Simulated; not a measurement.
## Collinear magnetic orders of free-standing triangular Ni monolayer, spacing 2.356 A

A self-consistent run ends on one state, which hangs on the start. Several orders of free-standing triangular Ni monolayer, spacing 2.356 A are therefore started and their energies compared.

Method: PBE; plane-wave spin-polarised DFT, collinear, PAW, self-consistent single point; PAW set soft_1.

**1. Set-up**

The cell holds 1 atom: 1 Ni. Cell: a = 2.356 Å, b = 2.356 Å, c = 14.000 Å, α = 90.0°, β = 90.0°, γ = 120.0°. model lattice. Vacuum lies along c.

**2. Start 1: ferro +**

The density is converged from the given moments; the state reached depends on that start.

All moments start parallel, the simplest order.

input.yaml

```yaml
crystal:
  lattice:
    - [2.356, 0.0, 0.0]
    - [-1.178, 2.040356, 0.0]
    - [0.0, 0.0, 14.0]
  atoms:
    - { symbol: Ni, position: [0.0, 0.0, 0.5], spin: 1.0 }
magnetization:
  spin_polarized: true
kpoints:
  mp_grid: { grid: [18, 18, 1] }
hamiltonian:
  xc: pbe
  pseudopotentials: { kind: paw, paw: { folder: soft_1 } }
scf:
  occupations: { method: fermi_dirac, width: 0.15 }
  lower_state_search: "off"
checkpoint:
  write: ground.run
  compress: false
  write_wavefunctions: false
  write_every: 100000
output:
  write_density: true
  write_potential: true
  elf: true
  volumetric_format: npy
```

Started as:

```console
$ dft run input.yaml --threads 4 --pin off --max-ram 8192MiB --backend cpu --events-out ev --progress --plain --runs-dir out
```

Numbers of over 12 decimals in the logs are rounded to 6 here.

Output:

```text
Engine: dft, x86_64-unknown-linux-gnu
Pseudopotentials: kind: paw
Pseudopotential: Ni, paw, valence charge 18, recommended cutoff 420 eV (normal), soft_1/Ni.paw
Functional definition: PBE
  parameter kappa = 0.804
  parameter beta = 0.066725
  exchange = pbe_x(kappa = kappa, mu = beta*pi^2/3)
  correlation = pbe_c(beta = beta)
Crystal: 1 atoms, lattice volume = 67.299 Å³
Basis set: ecut = 420 eV, 1271 PW (Γ)
Bands: 14, of which v1, the nominal top of the filled ones, is band 9 counted from 1 (8 counted from 0)
Symmetry: 24 space group operations
Space group: P6/mmm (ITA 191), of the structure as read, at distance tolerance 4.1e-5 Å
Magnetic group: BNS 191.233 (UNI 1463), of the structure as read, at distance tolerance 4.1e-5 Å
k-points: 37 of 324
Non-local potential: Ni, projectors of the file, l = 0: 3, l = 1: 2, l = 2: 3, l = 3: 1
PAW form: soft (Blöchl's): semilocal exchange-correlation on the pseudo side does not see the compensation charge
PAW one-centre angular grid: Ni, 590 points (default); XC on 64 Gauss nodes
Initial density: superposition of atomic densities (neutral atoms: chi_scale 0, normalization atom)
Starting moments: Σ|m| = 1 μB on 1 of 1 site
Initial wavefunctions: pseudopotential atomic-orbital guess
Functional: x = pbe(κ = 0.804, μ = 0.219515), c = pbe(β = 0.066725)
SCF iter   1: F=—  HF=-5839.107190 eV  |F-HF|=—  |Δ(HF+E_count)|=         —  Δρ=3.99e-2 (↑2.26e-2 ↓3.99e-2)  dr2=2.32e0  dr2_m=6.10e-2  M=0.729 μB ∫|m|=0.737 μB  β_m=0.30  ethr=3.10e-3  ⟨swp⟩=5.9  Hψ=5910  notcnv=0
preconditioner: auto → LDOS  [metal: Δε(μ)=0.049 eV  Ē_g=11.354 eV  σ=0.150 eV  W_gap=0.08  n_scr=8 (ndim 8)  ℏωp=14.3 eV  f_vac=0.699  D(μ)=2.41/eV (n_scr^D=10)]
spin=Collinear: LDOS preconditioning applied to the charge; magnetization (m = ρ↑ − ρ↓) channel mixes plain (no charge-response kernel on spin).
SCF iter   2: F=—  HF=-5838.764002 eV  |F-HF|=—  |Δ(HF+E_count)|=   3.43e-1  Δρ=1.36e-2 (↑9.46e-3 ↓1.36e-2)  dr2=5.00e-1  dr2_m=1.23e-2  M=0.753 μB ∫|m|=0.784 μB  β_m=0.30  ethr=3.10e-3  ⟨swp⟩=3.1  Hψ=2339  notcnv=0  defer=13
SCF iter   3: F=—  HF=-5838.642035 eV  |F-HF|=—  |Δ(HF+E_count)|=   1.22e-1  Δρ=6.33e-3 (↑5.43e-3 ↓6.33e-3)  dr2=1.33e-1  dr2_m=4.06e-3  M=0.757 μB ∫|m|=0.806 μB  β_m=0.30  ethr=2.78e-3  ⟨swp⟩=2.5  Hψ=1515  notcnv=0  defer=13
SCF iter   4: F=—  HF=-5838.607417 eV  |F-HF|=—  |Δ(HF+E_count)|=   3.46e-2  Δρ=3.38e-3 (↑2.18e-3 ↓3.38e-3)  dr2=3.80e-3  dr2_m=2.52e-3  M=0.763 μB ∫|m|=0.832 μB  β_m=1.00  ethr=7.40e-4  ⟨swp⟩=3.4  Hψ=1797  notcnv=0  defer=13
SCF iter   5: F=—  HF=-5838.620478 eV  |F-HF|=—  |Δ(HF+E_count)|=   1.31e-2  Δρ=1.34e-3 (↑1.10e-3 ↓1.34e-3)  dr2=8.92e-4  dr2_m=3.66e-4  M=0.753 μB ∫|m|=0.847 μB  β_m=1.00  ethr=2.11e-5  ⟨swp⟩=2.1  Hψ=1959  notcnv=0  defer=13
SCF iter   6: F=—  HF=-5838.623837 eV  |F-HF|=—  |Δ(HF+E_count)|=   3.36e-3  Δρ=6.25e-4 (↑3.43e-4 ↓6.25e-4)  dr2=5.99e-5  dr2_m=1.08e-4  M=0.751 μB ∫|m|=0.854 μB  β_m=1.00  ethr=4.95e-6  ⟨swp⟩=2.0  Hψ=1901  notcnv=0  defer=13
SCF iter   7: F=—  HF=-5838.624885 eV  |F-HF|=—  |Δ(HF+E_count)|=   1.05e-3  Δρ=6.39e-4 (↑2.47e-4 ↓6.39e-4)  dr2=6.22e-5  dr2_m=6.40e-5  M=0.753 μB ∫|m|=0.859 μB  β_m=1.00  ethr=3.33e-7  ⟨swp⟩=2.5  Hψ=2072  notcnv=0  defer=12
SCF iter   8: F=—  HF=-5838.625560 eV  |F-HF|=—  |Δ(HF+E_count)|=   6.75e-4  Δρ=6.55e-4 (↑3.04e-4 ↓6.55e-4)  dr2=9.67e-5  dr2_m=3.00e-5  M=0.754 μB ∫|m|=0.862 μB  β_m=1.00  ethr=3.33e-7  ⟨swp⟩=2.0  Hψ=1259  notcnv=0  defer=12
SCF iter   9: F=—  HF=-5838.626105 eV  |F-HF|=—  |Δ(HF+E_count)|=   5.45e-4  Δρ=8.41e-4 (↑5.09e-4 ↓8.41e-4)  dr2=2.34e-4  dr2_m=2.36e-5  M=0.755 μB ∫|m|=0.865 μB  β_m=1.00  ethr=3.33e-7  ⟨swp⟩=2.1  Hψ=1318  notcnv=0  defer=12
SCF iter  10: F=—  HF=-5838.626452 eV  |F-HF|=—  |Δ(HF+E_count)|=   3.47e-4  Δρ=6.53e-4 (↑4.07e-4 ↓6.53e-4)  dr2=1.56e-4  dr2_m=1.27e-5  M=0.755 μB ∫|m|=0.866 μB  β_m=1.00  ethr=3.33e-7  ⟨swp⟩=1.6  Hψ=1149  notcnv=0  defer=12
[...]
Mixer restart at iter 11: flushing history
spin-set hold released at iteration 11 (site moments contracting): the magnetisation degrees of freedom join the quasi-Newton model from the next iteration; the mixer history was flushed
SCF iter  12: F=—  HF=-5838.626898 eV  |F-HF|=—  |Δ(HF+E_count)|=   1.97e-4  Δρ=1.66e-4 (↑1.48e-4 ↓1.66e-4)  dr2=1.58e-6  dr2_m=1.46e-5  M=0.756 μB ∫|m|=0.869 μB  β_m=0.63  ethr=3.90e-8  ⟨swp⟩=2.0  Hψ=1704  notcnv=0  defer=12
SCF iter  13: F=—  HF=-5838.627249 eV  |F-HF|=—  |Δ(HF+E_count)|=   3.51e-4  Δρ=2.80e-4 (↑2.56e-4 ↓2.80e-4)  dr2=2.01e-5  dr2_m=2.73e-5  M=0.758 μB ∫|m|=0.872 μB  β_m=0.82  ethr=8.77e-9  ⟨swp⟩=3.1  Hψ=2009  notcnv=0  defer=12
SCF iter  14: F=—  HF=-5838.627302 eV  |F-HF|=—  |Δ(HF+E_count)|=   5.27e-5  Δρ=4.00e-4 (↑1.11e-4 ↓4.00e-4)  dr2=8.28e-5  dr2_m=1.58e-5  M=0.759 μB ∫|m|=0.874 μB  β_m=0.91  ethr=8.77e-9  ⟨swp⟩=3.0  Hψ=2080  notcnv=0  defer=12
SCF iter  15: F=—  HF=-5838.627316 eV  |F-HF|=—  |Δ(HF+E_count)|=   1.39e-5  Δρ=2.41e-5 (↑2.41e-5 ↓1.28e-5)  dr2=1.78e-7  dr2_m=1.36e-7  M=0.759 μB ∫|m|=0.877 μB  β_m=0.96  ethr=8.77e-9  ⟨swp⟩=3.0  Hψ=1998  notcnv=0  defer=12
iter 16 did not close the SCF: its close was put off for a magnetic moment that had not settled (scf_convergence_deferred on its scf_iter line)
SCF iter  16: F=-5838.627316 eV  HF=-5838.627316 eV  |F-HF|=1.76e-8  |Δ(HF+E_count)|=   1.03e-7  Δρ=1.61e-5 (↑7.97e-6 ↓1.61e-5)  dr2=3.64e-8  dr2_m=7.60e-8  M=0.759 μB ∫|m|=0.877 μB  β_m=0.98  ethr=5.56e-10  ⟨swp⟩=6.7  Hψ=4626  notcnv=0
iter 17 did not close the SCF: its close was put off for a magnetic moment that had not settled (scf_convergence_deferred on its scf_iter line)
SCF iter  17: F=-5838.627316 eV  HF=-5838.627316 eV  |F-HF|=1.53e-8  |Δ(HF+E_count)|=   1.96e-8  Δρ=9.19e-6 (↑2.45e-6 ↓9.19e-6)  dr2=1.99e-8  dr2_m=8.00e-9  M=0.759 μB ∫|m|=0.877 μB  β_m=0.88  ethr=2.02e-10  ⟨swp⟩=2.4  Hψ=4047  notcnv=0
SCF iter  18: F=-5838.627316 eV  HF=-5838.627316 eV  |F-HF|=8.55e-11  |Δ(HF+E_count)|=   2.69e-9  Δρ=1.11e-6 (↑1.11e-6 ↓9.43e-7)  dr2=9.70e-10  dr2_m=1.63e-10  M=0.759 μB ∫|m|=0.877 μB  ethr=1.11e-10  ⟨swp⟩=1.2  Hψ=2919  notcnv=0
SCF 1 converged in 18 iterations: F = -5838.627316 eV  dr2 = 9.70e-10
  greatest PAW one-centre occupation: 1.001 electrons in one spin orbital (limit 2), on the Ni atom at site 0 (counted from 0), in its partial waves of l = 1
WARN: The output density's exchange-correlation potential varies sharply where the density is thin. Do not read a vacuum level from v_tot or v_xc, or from such a field of the output density. On a cell that repeats whose density bears no net charge and no dipole along the vacuum's axis use v_es (v_loc + v_h of the components); under efield.dipole_correction with no amplitude use v_es + v_field, which holds any externa [...]
SCF converged after 18 iterations
Magnetization: 0.7594 μB (9.3797 up, 8.6203 down)
Absolute magnetization: 0.8776 μB (∫|ρ↑−ρ↓|, with the PAW one-centre terms)
Spin contamination: 0.0167 ħ² per cell (⟨S²⟩ above its minimum at these occupations)
Per-site moments (μB) at R_I (Å): [(0.813306, 0.971850)]
Free energy (F): -5838.627316 eV
Harris-Foulkes:  -5838.627316 eV  (|F-HF|=8.55e-11)
Internal energy: -5838.474295 eV  (E = F + TS)
E sigma→0 (E₀):  -5838.550805 eV
Entropy (-TS):   -0.153021 eV (-153.021 meV/atom)
Fermi energy:    -1.590934 eV
--- Per-component energies (eV) ---
  E_band       = -632.183518
  E_kinetic    = 337.656906
  E_local      = -14359.016897  (includes V_loc(G=0)·N_el)
  E_nonlocal   = -114.966270
  E_hartree    = 7125.193430
  E_xc         = -111.029697
  E_vxc        = -143.059842  (∫ρ·V_xc dr)
  E_paw        = -1658.948017  (= ΣΔE_a)
  E_vpaw       = -603.182152  (= ΣTr[D̂ρ^β])
  E_aug_tail   = 0.000855  (compensation charges beyond the density's cutoff)
  E_ewald      = 2942.635395
  E_smearing   = -0.153021  (= −TS)
  E_closure    = -0.000000  (closes the sum)
  Σ components = -5838.627316   (vs F -5838.627316, Δ=0.00e0)
--- Band table (eV; the first three rows and the last of 74) ---
  k-point 0 ↑: bands = [... 5 lower, -3.7478, -3.7478, -3.6041, -2.2798, -2.2798, -0.8537, 3.3563, 4.3491, ... 1 higher]
  k-point 1 ↑: bands = [... 5 lower, -3.7879, -3.6930, -3.5675, -2.4702, -2.2910, -0.5891, 3.4634, 4.4681, ... 1 higher]
  k-point 2 ↑: bands = [... 5 lower, -3.8944, -3.5334, -3.4609, -2.8451, -2.3231, 0.0143, 3.7848, 4.8229, ... 1 higher]
  k-point 36 ↓: bands = [... 5 lower, -3.5067, -2.7969, -2.7969, -1.7874, 6.4691, 6.4691, 8.7087, 11.0048, ... 1 higher]
```

The job ended after 1.2 s (4 threads of Intel Xeon 6975P-C (Granite Rapids), shared host; peak memory 0.39 GiB; 3.8 s of CPU time).

In the SCF lines HF is the Harris–Foulkes energy and dr2 the Hartree energy of the density residual, in eV; the loop may stop once dr2 is under the threshold and the program's other checks hold. Hψ counts applications of the Hamiltonian.

Site moment by atom:

| atom | site moment (μB) |
| --- | --- |
| Ni1 | 0.813 |

The run ends ferromagnetic, with moments up to 0.813 μB.

Spin density in the ca plane at fractional y = 0.000, with atoms of Ni within 0.2 Å of it.

Ten even steps from '0' (0.0 e/Å³) to '9' (2.8 e/Å³), each cell a mean:
```
0000000000000000000351000000000000000000
0000000000000000000010000000000000000000
0000000000000000000000000000000000000000
0000000000000000000000000000000000000000
0000000000000000000000000000000000000000
0000000000000000000000000000000000000000
0000000000000000000241000000000000000000
0000000000000000000592000000000000000000
```
Columns run along c (14.0 Å), rows up along a (2.4 Å). Atoms in or near the plane, at fractional coordinates: Ni at (0.50, 0.00).

Valence density in the ca plane at fractional y = 0.000, with atoms of Ni within 0.2 Å of it. It is the smooth field of the valence electrons, not physical close to the nuclei.

Ten steps, logarithmic in the rise over the least value, from '0' (0 e/Å³) to '9' (50 e/Å³), each cell a mean:
```
0000000000000000014786200000000000000000
0000000000000000002554100000000000000000
0000000000000000001121000000000000000000
0000000000000000000111000000000000000000
0000000000000000001111000000000000000000
0000000000000000001342100000000000000000
0000000000000000013785200000000000000000
0000000000000000014897300000000000000000
```
Columns run along c (14.0 Å), rows up along a (2.4 Å). Atoms in or near the plane, at fractional coordinates: Ni at (0.50, 0.00).

ELF in the ca plane at fractional y = 0.000, with atoms of Ni within 0.2 Å of it. It is the smooth field of the valence electrons, not physical close to the nuclei.

Ten even steps from '0' (0.00) to '9' (0.96), each cell a mean:
```
0000000000000001113785211100000000000000
0000000000000001112342111100000000000000
0000000000000001121111221000000000000000
0000000000000001222222221000000000000000
0000000000000001222122221000000000000000
0000000000000001111222111100000000000000
0000000000000001112684211100000000000000
0000000000000001123896211100000000000000
```
Columns run along c (14.0 Å), rows up along a (2.4 Å). Atoms in or near the plane, at fractional coordinates: Ni at (0.50, 0.00).

**3. Start 2: antiferro q=(0,1/2,0) +−**

Wavevectors q are in fractions of the reciprocal vectors of the first cell as typed.

Opposed moments come next; the k mesh has the same density, so that energies compare.

The cell is doubled to 2 atoms to hold this order.

input.yaml, the sections that differ from step 2:

```yaml
crystal:
  lattice:
    - [2.356, 0.0, 0.0]
    - [-2.356, 4.080712, 0.0]
    - [0.0, 0.0, 14.0]
  atoms:
    - { symbol: Ni, position: [0.0, 0.0, 0.5], spin: 1.0 }
    - { symbol: Ni, position: [0.0, 0.5, 0.5], spin: -1.0 }
kpoints:
  mp_grid: { grid: [18, 9, 1] }
# magnetization, hamiltonian, scf, checkpoint: as in step 2
# output: removed
```

Output:

```text
band count auto-derived: 24 (N_el = 36.0; filled up to band 18; 23 by the electrons, moments and atoms)
[...]
Crystal: 2 atoms, lattice volume = 134.598 Å³
Basis set: ecut = 420 eV, 2593 PW (Γ)
Bands: 24, of which v1, the nominal top of the filled ones, is band 18 counted from 1 (17 counted from 0)
Symmetry: 8 space group operations
[...]
k-points: 50 of 162
[...]
Starting moments: Σ|m| = 2 μB on 2 of 2 sites
Starting magnetic order: antiferromagnet; a translation exchanges its spin sublattices: spin-degenerate at every k-point
[...]
SCF iter   1: F=—  HF=-11678.094961 eV  |F-HF|=—  |Δ(HF+E_count)|=         —  Δρ=3.93e-2 (↑3.93e-2 ↓3.93e-2)  dr2=5.10e0  dr2_m=5.60e-1  M=0.000 μB ∫|m|=1.161 μB  β_m=0.30  ethr=3.10e-3  ⟨swp⟩=7.0  Hψ=6085  notcnv=0  defer=4
[...]
SCF iter  20: F=-11677.161960 eV  HF=-11677.161960 eV  |F-HF|=8.37e-11  |Δ(HF+E_count)|=   9.49e-9  Δρ=6.73e-7 (↑6.73e-7 ↓6.72e-7)  dr2=3.07e-10  dr2_m=3.17e-10  M=0.000 μB ∫|m|=0.486 μB  ethr=2.90e-11  ⟨swp⟩=1.2  Hψ=3536  notcnv=0
SCF 1 converged in 20 iterations: F = -11677.161960 eV  dr2 = 3.07e-10
[...]
SCF converged after 20 iterations
Magnetization: 0.0000 μB (18.0000 up, 18.0000 down)
Absolute magnetization: 0.4856 μB (∫|ρ↑−ρ↓|, with the PAW one-centre terms)
[...]
Per-site moments (μB) at R_I (Å): [(0.233422, 0.971850), (-0.233422, 0.971850)]
Free energy (F): -11677.161960 eV
[...]
Internal energy: -11676.736627 eV  (E = F + TS)
E sigma→0 (E₀):  -11676.949294 eV
Entropy (-TS):   -0.425333 eV (-212.666 meV/atom)
Fermi energy:    -1.730585 eV
[...]
```

Elapsed: 2.5 s, on 4 threads; peak memory 0.56 GiB; 8.8 s of CPU time.

Site moment by atom:

| atom | site moment (μB) |
| --- | --- |
| Ni1 | 0.233 |
| Ni2 | -0.233 |

The run ends antiferromagnetic, with moments up to 0.233 μB, 46.3 meV an atom above the first run in free energy.

**4. Energies of the orders**

Lowest of the starts tried; no proof of the ground state. Ranking, by row:

| typed order | final state | order kept | energy over the lowest (meV an atom) | energy (meV a magnetic atom) | largest moment (μB) | net moment (μB a cell) | atoms |
| --- | --- | --- | --- | --- | --- | --- | --- |
| ferro + | ferromagnetic | yes | 0 | 0 | 0.813 | 0.759 | 1 |
| antiferro q=(0,1/2,0) +- | antiferromagnetic | yes | 46.34 | 46.34 | 0.233 | 0 | 2 |

**5. Summary of results**

- lowest state found: ferromagnetic (typed ferro +)
- largest site moment in that state: 0.813 μB
- net moment a cell in that state: 0.76 μB
- next state: antiferromagnetic, 46.3 meV a magnetic atom higher

**Reading.** Of the runs that finished, the ferromagnetic state from the start «ferro +» lies lowest, with moments up to 0.813 μB, 46 meV a magnetic atom below the next, an antiferromagnetic state. These are free energies at a smearing of 0.15 eV; extrapolated to zero width the step to the next state is 76.2 meV a magnetic atom.

To bear in mind: Only free energies at a smearing of 0.15 eV are compared; with states at the Fermi level the differences shift at zero width. Only 2 distinct collinear end states were compared; further patterns, canted and longer-period orders are not in the ranking. The program's own search for lower states was off in the run that this rests on.

[Logs and program files are shortened in this print: banners, set-up blocks, solver, clock and traceback lines can be left out without a mark of their own.]

[Logs are printed without paths, hosts, clocks, repeated set-up lines and the standing remarks that a program may print on its own settings, such as how far it seeks lower states.]

[Hosts, paths, dates, database ids (printed as entryN), source tags and the programs' standing remarks are cut or masked in the printed files.]

[Where a cell is said to come from a database of computed structures, the database is the Materials Project.]
